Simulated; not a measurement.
# Changed inputs in constrained RPA: IrO2 (1T sheet), part 2 of 2

Wanted: the sensitivity and cost of U and J for IrO2 (1T sheet).

Constrained RPA on PBE, plane waves, PAW.

So far. Step 5 (Changed: accuracy high): On the Ir t2g shell, screening brings the on-site interaction from 11.6 eV down to U = 3.77 eV. Step 6 (Changed: accuracy low): On the Ir t2g shell, screening brings the on-site interaction from 11.6 eV down to U = 3.72 eV.

## 8. Changed: strain -3%

This step: constrained RPA on PBE, plane waves, PAW.

The cell differs from the one that the last finished run ended in (a 3.148 → 3.053 Å, b 3.148 → 3.053 Å).

The input, input.yaml:

```yaml
crystal:
  lattice:
    - [0.0, 2.1591477059, 2.1591477059]
    - [2.1591477059, -2.1591477059, 0.0]
    - [16.6235821, 16.6235821, -16.6235821]
  atoms:
    - { symbol: Ir, position: [0.0, 0.0, 0.3211981356] }
    - { symbol: O, position: [0.3333333333, 0.6666666667, 0.3521343322] }
    - { symbol: O, position: [0.6666666667, 0.3333333333, 0.2902619389] }
  periodic: [true, true, false]
kpoints:
  mp_grid: { grid: [12, 12, 1] }
hamiltonian:
  xc: pbe
scf:
  occupations: { method: gaussian, width: 0.08 }
  n_extra_bands: 19
  max_iter: 150
  lower_state_search: "off"
output:
  crpa:
    kmesh: [6, 6, 1]
    target_bands: [v3, v1]
    projections: [{ species: Ir, l: d, shell: 5, orbitals: [dxz, dyz, dxy] }]
  local_orbitals:
    kmesh: [12, 12, 1]
    orbitals: [{ species: Ir, l: d, shell: 5, orbitals: [dxz, dyz, dxy] }]
    window: { bands: [v3, v1] }
    seedname: lo
```

The run is started by

```sh
$ dft run input.yaml --threads 4 --pin off --max-ram 14745MiB --backend cpu --events-out ev --progress --plain --runs-dir out
```

Numbers of over 12 decimals in the logs are rounded to 6 here.

The log of the run:

```text
[...]
Crystal: 3 atoms, lattice volume = 232.493 Å³
Basis set: ecut = 420 eV, 4489 PW (Γ)
Bands: 34, of which v1, the nominal top of the filled ones, is band 15 counted from 1 (14 counted from 0)
Symmetry: 12 space group operations
[...]
k-points: 19 of 144
[...]
the weakly bound empty levels are not read free of the cell's end (no_gap_told)
[...]
χ-basis size per q: N_G = 793..855
[...]
Site 0, 5D, 3 of 5 d orbitals (Wannier functions 1, 2, 3; wannier90's mr 2, 3, 5):
      screened: U = 3.9499 eV, U' = 3.3044 eV, J = 0.2853 eV
      screened, to within: U = 1.3e-2 eV, U' = 1.3e-2 eV, J = 6.5e-4 eV
      bare: V = 11.6160 eV, V' = 10.6533 eV, J = 0.4124 eV
[...]
[key lines of the parts left out:]
SCF converged after 8 iterations
Free energy (F): -13066.738683 eV
Fermi energy:    -6.076901 eV
```

Wall time 53 s (4 threads of Arm Neoverse V1, shared host); peak memory 1.4 GiB.

Numbers from this step:

```yaml
u: 3.950 eV
u_prime_inter_orbital: 3.304 eV
j: 0.2853 eV
bare_v: 11.62 eV
bare_j: 0.4124 eV
stated_bound_on_u: 0.01295 eV
u_over_bare_v: 0.3400
electrons_in_the_window: 5.000
head_of_the_constrained_inverse_dielectric_matrix: 0.7056
least_eigenvalue_of_the_projection_s_overlap: 0.4688
target_functions: 3
bands_in_the_sums: 30
r_m_s_miss_of_the_model_bands: 0.003272 eV
width_of_the_target_bands: 2.777 eV
weight_of_the_projected_orbitals_in_the_window: 0.7457
```

On the Ir t2g shell, screening brings the on-site interaction from 11.6 eV down to U = 3.95 eV.

## 9. Changed: potentials

input.yaml, the sections that differ from step 8:

```yaml
crystal:
  lattice:
    - [0.0, 2.22592547, 2.22592547]
    - [2.22592547, -2.22592547, 0.0]
    - [16.6235821, 16.6235821, -16.6235821]
  atoms:
    - { symbol: Ir, position: [0.0, 0.0, 0.3211981356] }
    - { symbol: O, position: [0.3333333333, 0.6666666667, 0.3521343322] }
    - { symbol: O, position: [0.6666666667, 0.3333333333, 0.2902619389] }
  periodic: [true, true, false]
hamiltonian:
  xc: pbe
  pseudopotentials: { kind: paw, source: dft }
output:
  crpa:
    kmesh: [6, 6, 1]
    target_bands: [v3, v1]
    projections: [{ species: Ir, l: d, shell: 5, orbitals: [dxz, dyz, dxy] }]
# kpoints, scf: as in step 8
```

The log of the run:

```text
[...]
Crystal: 3 atoms, lattice volume = 247.097 Å³
Basis set: ecut = 930 eV, 15869 PW (Γ)
Bands: 41, of which v1, the nominal top of the filled ones, is band 22 counted from 1 (21 counted from 0)
Symmetry: 12 space group operations
[...]
k-points: 19 of 144
[...]
bands read: the sum over 44 bands ends inside a degenerate multiplet in 2 slots, whose members it reads at an even weight; the widest, k=14: bands 44 to 45 (counted from 1) at 1/2 each
  χ-basis size per q: N_G = 817..927
[...]
Site 0, 5D, 3 of 5 d orbitals (Wannier functions 1, 2, 3; wannier90's mr 2, 3, 5):
      screened: U = 3.7647 eV, U' = 3.1189 eV, J = 0.2843 eV
      screened, to within: U = 7.1e-3 eV, U' = 7.1e-3 eV, J = 5.1e-4 eV
      bare: V = 11.5942 eV, V' = 10.6323 eV, J = 0.4163 eV
[...]
[key lines of the parts left out:]
SCF converged after 9 iterations
Free energy (F): -22656.658293 eV
Fermi energy:    -6.333174 eV
```

Wall time 6.7 min (4 threads); peak memory 4 GiB.

Numbers from this step:

```yaml
u: 3.765 eV
u_prime_inter_orbital: 3.119 eV
j: 0.2843 eV
bare_v: 11.59 eV
bare_j: 0.4163 eV
stated_bound_on_u: 0.007029 eV
u_over_bare_v: 0.3247
electrons_in_the_window: 5.000
head_of_the_constrained_inverse_dielectric_matrix: 0.6924
least_eigenvalue_of_the_projection_s_overlap: 0.4620
target_functions: 3
bands_in_the_sums: 44
width_of_the_target_bands: 2.461 eV
weight_of_the_projected_orbitals_in_the_window: 0.7527
```

On the Ir t2g shell, screening brings the on-site interaction from 11.6 eV down to U = 3.76 eV.

## 10. Side by side

Times are wall times on 4 threads of Arm Neoverse V1, shared host, good to a factor of about two.

| run | bare V (eV) | U (eV) | J (eV) | bound on U (eV) | width (eV) | time |
| --- | --- | --- | --- | --- | --- | --- |
| target window | 11.60 | 3.765 | 0.285 | 0.0126 | 2.46 | 57 s |
| 9×9×1 mesh | 11.55 | 3.778 | 0.284 | 0.0134 | 2.46 | 2.3 min |
| 3×3×1 mesh | 11.74 | 3.649 | 0.282 | 0.0104 | 2.46 | 17 s |
| accuracy high | 11.60 | 3.768 | 0.285 | 0.0009 | 2.46 | 85 s |
| accuracy low | 11.60 | 3.723 | 0.283 | 0.1410 | 2.46 | 35 s |
| strain -3% | 11.62 | 3.950 | 0.285 | 0.0129 | 2.78 | 53 s |
| potentials | 11.59 | 3.765 | 0.284 | 0.0070 | 2.46 | 6.7 min |

## 11. Summary of results

```yaml
target_window: U 3.77 eV, J 0.29 eV
9x9x1_mesh: U 3.78 eV, J 0.28 eV
3x3x1_mesh: U 3.65 eV, J 0.28 eV
accuracy_high: U 3.77 eV, J 0.29 eV
accuracy_low: U 3.72 eV, J 0.28 eV
strain_minus_3: U 3.95 eV, J 0.29 eV
potentials: U 3.76 eV, J 0.28 eV
```

**Reading.** 9×9×1 mesh moves U by +0.01 eV (within the solver's bounds, for the mean over orbitals) at 2.4 times the time. 3×3×1 mesh moves U by −0.12 eV at 0.30 times the time. Accuracy high moves U by +0.003 eV (within the solver's bounds, for the mean over orbitals). Accuracy low moves U by −0.04 eV (within the solver's bounds, for the mean over orbitals). Strain -3% moves U by +0.18 eV. Potentials moves U by −0.001 eV (within the solver's bounds, for the mean over orbitals) at 7.0 times the time. The printed bound covers the solver alone, not the mesh. The parent state is non-magnetic and the interaction static (zero frequency); U depends on the window and the orbitals, so it belongs to this model alone. Spin-orbit coupling, which is strong for atoms this heavy, is left out.

[Paths, hosts, dates, memory and timing lines, banners, echoed tables and standing remarks are left out of the program output.]

[Logs are printed without paths, hosts, clocks, repeated set-up lines and the standing remarks that a program may print on its own settings, such as how far it seeks lower states.]

[Runs of the session that timed out or met a known fault of the program may be left out.]

[Hosts, paths, dates, database ids (printed as entryN), source tags and the programs' standing remarks are cut or masked in the printed files.]
